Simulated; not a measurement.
# The 1T-PtS2 bilayer (AA) under a gate, part 2 of 3

Wanted: Fermi level and gate voltage of the 1T-PtS2 bilayer (AA) as it is charged.

Plane-wave DFT, PBE-D3(BJ), built-in PAW.

So far. Step 2 (Relaxing the slab): The lattice constant a goes from 3.570 to 3.560 Å.

### 3. Gated layer, added electrons 0, start network

The slab is cut off from its images along the normal. A charged sheet stands for each gate, the layer takes the opposite charge, and a barrier ahead of the sheet keeps electrons from leaking to it. The uncharged case sets the zero; a dense mesh is needed because few carriers fill a small part of the zone.

The cell differs from the one that the last finished run ended in (c 45.028 → 44.229 Å).

The input, input.yaml:

```yaml
crystal:
  lattice:
    - [3.5601269794, 0.0, 0.0]
    - [-1.7800634897, 3.0831604048, 0.0]
    - [0.0, 0.0, 44.2294033014]
  atoms:
    - { symbol: S, position: [0.6666666667, 0.3333333333, 0.4182737866] }
    - { symbol: Pt, position: [0.0, 0.0, 0.4463458231] }
    - { symbol: S, position: [0.3333333333, 0.6666666667, 0.4737001844] }
    - { symbol: S, position: [0.6666666667, 0.3333333333, 0.5262998156] }
    - { symbol: Pt, position: [0.0, 0.0, 0.5536541769] }
    - { symbol: S, position: [0.3333333333, 0.6666666667, 0.5817262134] }
  periodic: [true, true, false]
  symmetry: { detect: true }
kpoints:
  mp_grid: { grid: [48, 48, 1] }
  band_path:
    path: [[0, 0, 0], [0.5, 0, 0], [0.33333333, 0.33333333, 0], [0, 0, 0]]
    npoints: 16
hamiltonian:
  xc: pbe
  dispersion: d3bj
scf:
  occupations: { method: fermi_dirac, width: 0.02585 }
  convergence: { dr2_threshold: 1.0e-10 }
output:
  forces: true
  eigenvalues: true
  dos: { projected: true, e_range: [-3, 3], de: 0.01 }
  write_potential: true
  write_density: true
  volumetric_format: npy
  elf: true
external_charges:
  - { charge: 0, barrier: 10, axis: 3, height: 29.229, sigma: 0.25 }
```

Command:

```
$ dft run input.yaml --threads 4 --pin off --max-ram 16384MiB --backend cpu --events-out ev --progress --plain --runs-dir out
```

Numbers of over 12 decimals in the logs are rounded to 6 here.

The program printed:

```text
[...]
Crystal: 6 atoms, lattice volume = 485.482 Å³
Basis set: ecut = 420 eV, 9357 PW (Γ), exchange–correlation on 48×48×600 points (8 copies of the dense FFT grid, shifted against one another)
Bands: 36, of which v1, the nominal top of the filled ones, is band 30 counted from 1 (29 counted from 0)
Symmetry: 6 space group operations
k-points: 217 of 2304 (time reversal used)
[...]
SCF iter   1: F=—  HF=-28658.504811 eV  |F-HF|=—  |Δ(HF+E_count)|=         —  Δρ=1.53e-3  dr2=1.52e-2  ethr=1.77e-3  ⟨swp⟩=19.5  Hψ=69090  notcnv=0
[...]
SCF iter  14: F=-28658.507496 eV  HF=-28658.507496 eV  |F-HF|=2.91e-11  |Δ(HF+E_count)|=  1.09e-11  Δρ=6.78e-8  dr2=8.17e-11  ethr=1.00e-12  ⟨swp⟩=22.0  Hψ=79338  notcnv=0
SCF 1 converged in 14 iterations: F = -28658.507496 eV  dr2 = 8.17e-11
[...]
NSCF: frozen V_eff on 49 k-points
[...]
SCF converged after 14 iterations
Free energy (F): -28658.507496 eV
[...]
Internal energy: -28658.507496 eV  (E = F + TS)
E sigma→0 (E₀):  -28658.507496 eV
Entropy (-TS):   -0.000000 eV (-0.000 meV/atom)
Fermi energy:    -5.107407 eV
[...]
--- Forces (eV/Å), atoms and charges each counted from 1 ---
  atom   1  S      0.00000000     0.00000000     0.00060479
  atom   2  Pt     0.00000000    -0.00000000     0.00005776
  atom   3  S      0.00000000    -0.00000000     0.00011888
  atom   4  S      0.00000000     0.00000000    -0.00009064
  atom   5  Pt    -0.00000000     0.00000000    -0.00106855
  atom   6  S      0.00000000    -0.00000000    -0.00473528
  external charge   1     0.00000000     0.00000000     0.00510973
  max |Σ_I F_I| component, the external charges' with the atoms': 3.31e-6 eV/Å
--- Band table (eV; the first three rows and the last of 217) ---
  k-point 0: bands = [... 26 lower, -6.8480, -6.6110, -6.6110, -5.7649, -3.4427, -3.4427, -2.9639, -2.9639, ... 2 higher]
  k-point 1: bands = [... 26 lower, -6.8336, -6.6077, -6.6001, -5.7429, -3.4731, -3.4522, -2.9937, -2.9701, ... 2 higher]
  k-point 2: bands = [... 26 lower, -6.8030, -6.5983, -6.5738, -5.6851, -3.5576, -3.4796, -3.0796, -2.9886, ... 2 higher]
  k-point 216: bands = [... 26 lower, -7.3419, -7.3418, -6.9754, -6.9752, -4.5429, -4.5425, -3.6273, -3.6272, ... 2 higher]
```

Wall time 3.4 min (4 threads of Arm Neoverse V1, shared host); peak memory 2.6 GiB.

Numbers from this step:

```yaml
gap_along_the_path: 0.7713 eV
smallest_direct_gap_along_the_path: 1.203 eV
gap_the_smaller_of_path_and_mesh: 0.7587 eV
potential_beyond_the_upper_barrier_and_gate_less_the_barrier_from_the_fermi_level: 5.095 eV
```

Running mean over a fixed 2.5 Å (it still follows the layers) of the planar mean; beyond a gate it holds the 10 eV model barrier. The electron's electrostatic potential energy less the Fermi level by z:

z (Å), electron's electrostatic potential energy less the Fermi level (eV) and a bar from the least value:
```
        4        5.1 ##################
        5        5.1 ##################
        6        5.1 ##################
        7        5.1 ##################
        8        5.1 ##################
        9        5.1 ##################
       10        5.1 ##################
       11        5.1 ##################
       12        5.1 ##################
       13        5.1 ##################
       14        5.1 ##################
       15        5.1 ##################
       16        5.0 ##################
       17        3.0 ################
       18       -2.2 ##########
       19       -9.2 ##
       20      -10.6 
       21       -6.0 #####
       22       -2.2 ##########
       23       -4.4 #######
       24      -10.2 
       25      -10.1 #
       26       -3.8 ########
       27        2.0 ###############
       28        5.3 ###################
       29        9.2 #######################
       30       13.2 ############################
       31       15.1 ##############################
       32       15.1 ##############################
       33       15.1 ##############################
       34       15.1 ##############################
       35       15.1 ##############################
       36       15.1 ##############################
       37       15.1 ##############################
       38       15.1 ##############################
       39       15.1 ##############################
       40       15.1 ##############################
```

The density of states has structure finer than the step of the table below, so its rows give means over 0.1 eV, whole bins alone (the curve runs from -3 to 2.38 eV). Peaks (eV: height): -2.41: 9.71, -1.99: 8.74, -1.66: 10.9, -1.56: 12.4, -1.42: 9.35, 1.35: 9.87, 1.59: 12.9.

Density of states against energy, zero at the Fermi level of the run, which the smearing sets inside the gap; means over each step:

| energy (eV) | density of states (states/eV a cell) |
| --- | --- |
| -2.9 | 3.52 |
| -2.8 | 3.73 |
| -2.7 | 4.33 |
| -2.6 | 4.21 |
| -2.5 | 5.00 |
| -2.4 | 7.49 |
| -2.3 | 5.39 |
| -2.2 | 4.87 |
| -2.1 | 4.74 |
| -2.0 | 6.88 |
| -1.9 | 6.74 |
| -1.8 | 4.79 |
| -1.7 | 7.61 |
| -1.6 | 8.10 |
| -1.5 | 4.97 |
| -1.4 | 6.73 |
| -1.3 | 1.47 |
| -1.2 | 1.58 |
| -1.1 | 1.81 |
| -1.0 | 1.77 |
| -0.9 | 1.05 |
| -0.8 | 0.675 |
| -0.7 | 0.549 |
| -0.6 | 0.665 |
| -0.5 | 0.808 |
| -0.4 | 0.995 |
| -0.3 | 0 |
| -0.2 | 0 |
| -0.1 | 0 |
| 0.0 | 0 |
| 0.1 | 0 |
| 0.2 | 0 |
| 0.3 | 0 |
| 0.4 | 1.03 |
| 0.5 | 4.94 |
| 0.6 | 4.81 |
| 0.7 | 2.54 |
| 0.8 | 3.20 |
| 0.9 | 4.14 |
| 1.0 | 6.52 |
| 1.1 | 5.45 |
| 1.2 | 5.73 |
| 1.3 | 8.66 |
| 1.4 | 5.72 |
| 1.5 | 5.86 |
| 1.6 | 8.62 |
| 1.7 | 4.86 |
| 1.8 | 3.93 |
| 1.9 | 2.61 |
| 2.0 | 1.59 |
| 2.1 | 0.503 |
| 2.2 | 0.0182 |
| 2.3 | 0 |

Projected DOS per atom over height of the atomic layer and energy from the Fermi level. Layers: S Pt S S Pt S from below.

Ten even steps from '0' (0.00 states/eV) to '9' (1.44 states/eV), each cell a mean:
```
000000
111111
445544
768867
778877
666666
333333
553355
000000
000000
000000
001100
000000
101101
212212
835538
968869
777777
655556
785587
464464
353353
```
Columns: height of the atomic layer (Å) from 18.5 to 25.7 (not evenly spaced); rows upwards: energy from the Fermi level (eV) from -2.98 to 2.37.

Electronic bands along the path, in eV, zero at the Fermi level of the run, which the smearing sets inside the gap:

| point | band 27 | band 28 | band 29 | band 30 | band 31 | band 32 | band 33 | band 34 |
| --- | --- | --- | --- | --- | --- | --- | --- | --- |
| Γ | -1.74 | -1.50 | -1.50 | -0.66 | 1.66 | 1.66 | 2.14 | 2.14 |
| halfway | -1.88 | -1.60 | -1.53 | -0.99 | 0.39 | 1.18 | 1.19 | 1.78 |
| M | -3.16 | -2.97 | -2.88 | -2.01 | 1.27 | 1.35 | 1.75 | 2.03 |
| halfway | -2.72 | -2.38 | -2.11 | -1.71 | 0.91 | 1.02 | 1.24 | 1.83 |
| K | -2.23 | -2.23 | -1.87 | -1.87 | 0.56 | 0.56 | 1.48 | 1.48 |
| halfway | -1.91 | -1.63 | -1.57 | -0.97 | 0.62 | 0.87 | 0.96 | 1.57 |
| Γ | -1.74 | -1.50 | -1.50 | -0.66 | 1.66 | 1.66 | 2.14 | 2.14 |

Electrostatic potential energy in the ca plane at fractional y = 0.000, with atoms of Pt within 0.2 Å of it. With pseudopotentials it is smooth inside the atoms' cores, unlike the true potential.

Ten even steps from '0' (-72 eV) to '9' (0 eV), each cell a mean:
```
99999999999999999999972000589999997200168999
99999999999999999999986324899999998632589999
99999999999999999999998888999999999888899999
99999999999999999999889999989999988999998999
99999999999999999999889999888999988999988899
99999999999999999999999999999999999999999999
99999999999999999999998657899999999765789999
99999999999999999999984002699999998400279999
99999999999999999999972000589999997100058999
```
Columns run along c (16.0 Å, from fractional 0.25 to 0.61 of the cell; values clipped at the 3rd and 97th percentile), rows up along a (3.6 Å). Atoms in or near the plane, at fractional coordinates: Pt at (0.45, 0.00), Pt at (0.55, 0.00).

Valence density in the ca plane at fractional y = 0.000, with atoms of Pt within 0.2 Å of it. It is the smooth field of the valence electrons, not physical close to the nuclei.

Ten steps, logarithmic in the rise over the least value, from '0' (0 e/Å³) to '9' (11 e/Å³), each cell a mean:
```
00000000000000000001247998531000124799852100
00000000000000000001235776421000123577642100
00000000000000000011233343322111123334332210
00000000000000000012332222332211233222233211
00000000000000000012332222332211233222233221
00000000000000000012233333322111223333332210
00000000000000000001234554321101123455432110
00000000000000000001236887521000124688742100
00000000000000000001248999631000125899863100
```
Columns run along c (16.0 Å, from fractional 0.25 to 0.61 of the cell), rows up along a (3.6 Å). Atoms in or near the plane, at fractional coordinates: Pt at (0.45, 0.00), Pt at (0.55, 0.00).

ELF in the ca plane at fractional y = 0.000, with atoms of Pt within 0.2 Å of it. It is the smooth field of the valence electrons, not physical close to the nuclei.

Ten even steps from '0' (0.00) to '9' (0.70), each cell a mean:
```
00000000000000000001357998642000135899863200
00000000000000000012334775432100234477543310
00000000000000001356764334565311566433457654
00000000000000013689986324788513788632479997
00000000000000024799986224798523898622489998
00000000000000012578875334787412687533478876
00000000000000000124544554454201344455445432
00000000000000000001346897432000134689743210
00000000000000000001369999742000136999974200
```
Columns run along c (16.0 Å, from fractional 0.25 to 0.61 of the cell), rows up along a (3.6 Å). Atoms in or near the plane, at fractional coordinates: Pt at (0.45, 0.00), Pt at (0.55, 0.00).

The gap, the smaller of path and mesh, is 0.759 eV.

### 4. Gated layer, added electrons 1×10¹³ per cm², start atoms

input.yaml, the sections that differ from step 3:

```yaml
total_charge: -0.010976
kpoints:
  mp_grid: { grid: [48, 48, 1] }
output:
  forces: true
  eigenvalues: true
  write_potential: true
  write_density: true
  volumetric_format: npy
external_charges:
  - { charge: 0, barrier: 10, axis: 3, height: 29.229, sigma: 0.25 }
  - { charge: 0.010976, axis: 3, height: 30.729, sigma: 0.5 }
# crystal, hamiltonian, scf: as in step 3
```

The program printed:

```text
[...]
Crystal: 6 atoms, lattice volume = 485.482 Å³
Basis set: ecut = 420 eV, 9357 PW (Γ), exchange–correlation on 48×48×600 points (8 copies of the dense FFT grid, shifted against one another)
Bands: 37, of which v1, the nominal top of the filled ones, is band 30 counted from 1 (29 counted from 0)
Symmetry: 6 space group operations
k-points: 217 of 2304 (time reversal used)
[...]
SCF iter   1: F=—  HF=-28661.172664 eV  |F-HF|=—  |Δ(HF+E_count)|=         —  Δρ=5.00e-2  dr2=1.41e1  ethr=3.10e-3  ⟨swp⟩=18.8  Hψ=68280  notcnv=0
[...]
SCF iter  17: F=-28658.556179 eV  HF=-28658.556179 eV  |F-HF|=1.37e-9  |Δ(HF+E_count)|=  2.18e-10  Δρ=5.42e-8  dr2=8.51e-12  ethr=1.00e-12  ⟨swp⟩=27.6  Hψ=76255  notcnv=0
SCF 1 converged in 17 iterations: F = -28658.556179 eV  dr2 = 8.51e-12
[...]
SCF converged after 17 iterations
Free energy (F): -28658.556179 eV
[...]
Internal energy: -28658.555173 eV  (E = F + TS)
E sigma→0 (E₀):  -28658.555676 eV
Entropy (-TS):   -0.001007 eV (-0.168 meV/atom)
Fermi energy:    -4.404900 eV
[...]
--- Forces (eV/Å), atoms and charges each counted from 1 ---
  atom   1  S      0.00000000     0.00000000    -0.00105518
  atom   2  Pt     0.00000000    -0.00000000     0.00093157
  atom   3  S     -0.00000000    -0.00000000     0.00110772
  atom   4  S     -0.00000000     0.00000000    -0.00701728
  atom   5  Pt     0.00000000     0.00000000     0.00078625
  atom   6  S      0.00000000    -0.00000000     0.00048049
  external charge   1     0.00000000     0.00000000     0.00575860
  external charge   2     0.00000000     0.00000000    -0.00099273
  max |Σ_I F_I| component, the external charges' with the atoms': 5.48e-7 eV/Å
--- Band table (eV; the first three rows and the last of 217) ---
  k-point 0: bands = [... 26 lower, -6.4887, -6.2501, -6.2501, -5.4057, -3.0830, -3.0830, -2.6031, -2.6031, ... 3 higher]
  k-point 1: bands = [... 26 lower, -6.4756, -6.2468, -6.2395, -5.3835, -3.1135, -3.0925, -2.6329, -2.6094, ... 3 higher]
  k-point 2: bands = [... 26 lower, -6.4472, -6.2374, -6.2139, -5.3254, -3.1980, -3.1199, -2.7189, -2.6278, ... 3 higher]
  k-point 216: bands = [... 26 lower, -6.9821, -6.9798, -6.6233, -6.6077, -4.1932, -4.1757, -3.2711, -3.2643, ... 3 higher]
```

Elapsed: 3.7 min, on 4 threads; peak memory 2.6 GiB; 15 min of CPU time.

This step gave:

* energy at zero smearing: -28658.5557 eV
* potential beyond the upper barrier and gate, less the barrier, from the Fermi level: 4.015 eV

Against the uncharged case this takes +1.08 V.

### 5. Gated layer, added electrons 3×10¹³ per cm², start atoms

input.yaml: that of step 4 with these lines changed.

```diff
@@ -14,3 +14,3 @@
   symmetry: { detect: true }
-total_charge: -0.010976
+total_charge: -0.032929
 kpoints:
@@ -31,2 +31,2 @@
   - { charge: 0, barrier: 10, axis: 3, height: 29.229, sigma: 0.25 }
-  - { charge: 0.010976, axis: 3, height: 30.729, sigma: 0.5 }
+  - { charge: 0.032929, axis: 3, height: 30.729, sigma: 0.5 }
```

The program printed:

```text
[...]
Crystal: 6 atoms, lattice volume = 485.482 Å³
Basis set: ecut = 420 eV, 9357 PW (Γ), exchange–correlation on 48×48×600 points (8 copies of the dense FFT grid, shifted against one another)
Bands: 37, of which v1, the nominal top of the filled ones, is band 30 counted from 1 (29 counted from 0)
Symmetry: 6 space group operations
k-points: 217 of 2304 (time reversal used)
[...]
--- Band table (eV; the first three rows and the last of 217) ---
  k-point 0: bands = [... 26 lower, -5.7797, -5.5297, -5.5297, -4.6925, -2.3713, -2.3713, -1.8848, -1.8848, ... 3 higher]
  k-point 1: bands = [... 26 lower, -5.7690, -5.5263, -5.5193, -4.6701, -2.4018, -2.3807, -1.9147, -1.8911, ... 3 higher]
  k-point 2: bands = [... 26 lower, -5.7453, -5.5168, -5.4943, -4.6111, -2.4866, -2.4081, -2.0008, -1.9096, ... 3 higher]
  k-point 216: bands = [... 26 lower, -6.2695, -6.2653, -5.9198, -5.8775, -3.4994, -3.4498, -2.5629, -2.5433, ... 3 higher]
[key lines of the parts left out:]
SCF converged after 13 iterations
Free energy (F): -28658.630101 eV
Fermi energy:    -3.660523 eV
```

Wall time 3.2 min (4 threads); peak memory 2.6 GiB.

Against the uncharged case this takes +2.57 V.

### 6. Gated layer, added electrons 6×10¹³ per cm², start atoms

input.yaml: that of step 5 with these lines changed.

```diff
@@ -14,3 +14,3 @@
   symmetry: { detect: true }
-total_charge: -0.032929
+total_charge: -0.065859
 kpoints:
@@ -31,2 +31,2 @@
   - { charge: 0, barrier: 10, axis: 3, height: 29.229, sigma: 0.25 }
-  - { charge: 0.032929, axis: 3, height: 30.729, sigma: 0.5 }
+  - { charge: 0.065859, axis: 3, height: 30.729, sigma: 0.5 }
```

The program printed:

```text
[...]
Crystal: 6 atoms, lattice volume = 485.482 Å³
Basis set: ecut = 420 eV, 9357 PW (Γ), exchange–correlation on 48×48×600 points (8 copies of the dense FFT grid, shifted against one another)
Bands: 37, of which v1, the nominal top of the filled ones, is band 30 counted from 1 (29 counted from 0)
Symmetry: 6 space group operations
k-points: 217 of 2304 (time reversal used)
[...]
--- Band table (eV; the first three rows and the last of 217) ---
  k-point 0: bands = [... 26 lower, -4.7383, -4.4592, -4.4592, -3.6385, -1.3229, -1.3229, -0.8200, -0.8200, ... 3 higher]
  k-point 1: bands = [... 26 lower, -4.7304, -4.4559, -4.4489, -3.6156, -1.3536, -1.3323, -0.8500, -0.8263, ... 3 higher]
  k-point 2: bands = [... 26 lower, -4.7131, -4.4463, -4.4241, -3.5555, -1.4389, -1.3596, -0.9362, -0.8450, ... 3 higher]
  k-point 216: bands = [... 26 lower, -5.2177, -5.2177, -4.8713, -4.7986, -2.4741, -2.3814, -1.5136, -1.4776, ... 3 higher]
[key lines of the parts left out:]
SCF converged after 14 iterations
Free energy (F): -28658.684896 eV
Fermi energy:    -2.588666 eV
```

Run time: 3.2 min. Hardware: 4 threads; peak memory 2.6 GiB; 13 min of CPU time.

Against the uncharged case this takes +4.74 V.

### 7. Gated layer, added electrons 10×10¹³ per cm², start atoms

input.yaml: that of step 6 with these lines changed.

```diff
@@ -14,3 +14,3 @@
   symmetry: { detect: true }
-total_charge: -0.065859
+total_charge: -0.109764
 kpoints:
@@ -31,2 +31,2 @@
   - { charge: 0, barrier: 10, axis: 3, height: 29.229, sigma: 0.25 }
-  - { charge: 0.065859, axis: 3, height: 30.729, sigma: 0.5 }
+  - { charge: 0.109764, axis: 3, height: 30.729, sigma: 0.5 }
```

The program printed:

```text
[...]
Crystal: 6 atoms, lattice volume = 485.482 Å³
Basis set: ecut = 420 eV, 9357 PW (Γ), exchange–correlation on 48×48×600 points (8 copies of the dense FFT grid, shifted against one another)
Bands: 37, of which v1, the nominal top of the filled ones, is band 30 counted from 1 (29 counted from 0)
Symmetry: 6 space group operations
k-points: 217 of 2304 (time reversal used)
[...]
--- Band table (eV; the first three rows and the last of 217) ---
  k-point 0: bands = [... 26 lower, -3.3912, -3.0687, -3.0687, -2.2725, 0.0341, 0.0341, 0.5630, 0.5630, ... 3 higher]
  k-point 1: bands = [... 26 lower, -3.3857, -3.0653, -3.0583, -2.2489, 0.0030, 0.0247, 0.5330, 0.5566, ... 3 higher]
  k-point 2: bands = [... 26 lower, -3.3755, -3.0556, -3.0336, -2.1872, -0.0832, -0.0024, 0.4466, 0.5378, ... 3 higher]
  k-point 216: bands = [... 26 lower, -3.8677, -3.8534, -3.5018, -3.4022, -1.1429, -1.0020, -0.1497, -0.0968, ... 3 higher]
[key lines of the parts left out:]
SCF converged after 14 iterations
Free energy (F): -28658.656859 eV
Fermi energy:    -1.215903 eV
```

Wall time 3.1 min (4 threads); peak memory 2.6 GiB; 12 min of CPU time.

Running mean over a fixed 2.5 Å (it still follows the layers) of the planar mean; beyond a gate it holds the 10 eV model barrier. Table of electron's electrostatic potential energy less the Fermi level by z:

| z (Å) | electron's electrostatic potential energy less the Fermi level (eV) |
| --- | --- |
| 4 | 4.86 |
| 5 | 4.86 |
| 6 | 4.86 |
| 7 | 4.86 |
| 8 | 4.86 |
| 9 | 4.86 |
| 10 | 4.86 |
| 11 | 4.86 |
| 12 | 4.86 |
| 13 | 4.86 |
| 14 | 4.86 |
| 15 | 4.85 |
| 16 | 4.74 |
| 17 | 2.77 |
| 18 | -2.46 |
| 19 | -9.48 |
| 20 | -10.9 |
| 21 | -6.29 |
| 22 | -2.60 |
| 23 | -4.87 |
| 24 | -10.7 |
| 25 | -10.6 |
| 26 | -4.52 |
| 27 | 0.589 |
| 28 | 2.60 |
| 29 | 4.77 |
| 30 | 7.14 |
| 31 | 8.00 |
| 32 | 7.61 |
| 33 | 7.57 |
| 34 | 7.57 |
| 35 | 7.57 |
| 36 | 7.57 |
| 37 | 7.57 |
| 38 | 7.57 |
| 39 | 7.57 |
| 40 | 7.57 |

Against the uncharged case this takes +7.52 V.

(Continued in part 3 of 3.)

[Logs are printed without paths, hosts, clocks, repeated set-up lines and the standing remarks that a program may print on its own settings, such as how far it seeks lower states.]

[Hosts, paths, dates, database ids (printed as entryN), source tags and the programs' standing remarks are cut or masked in the printed files.]

[Maps of the electrostatic potential energy from the program leave out the sawtooth potential of an applied field or a dipole correction, so their vacuum need not be flat; planar profiles and work functions include it.]

[The density of states shown here was stored with 400 of the rows of the run's finer table, so its peaks can read low, often by over a quarter, or be missed, and its means over a window can be off by a tenth or more.]
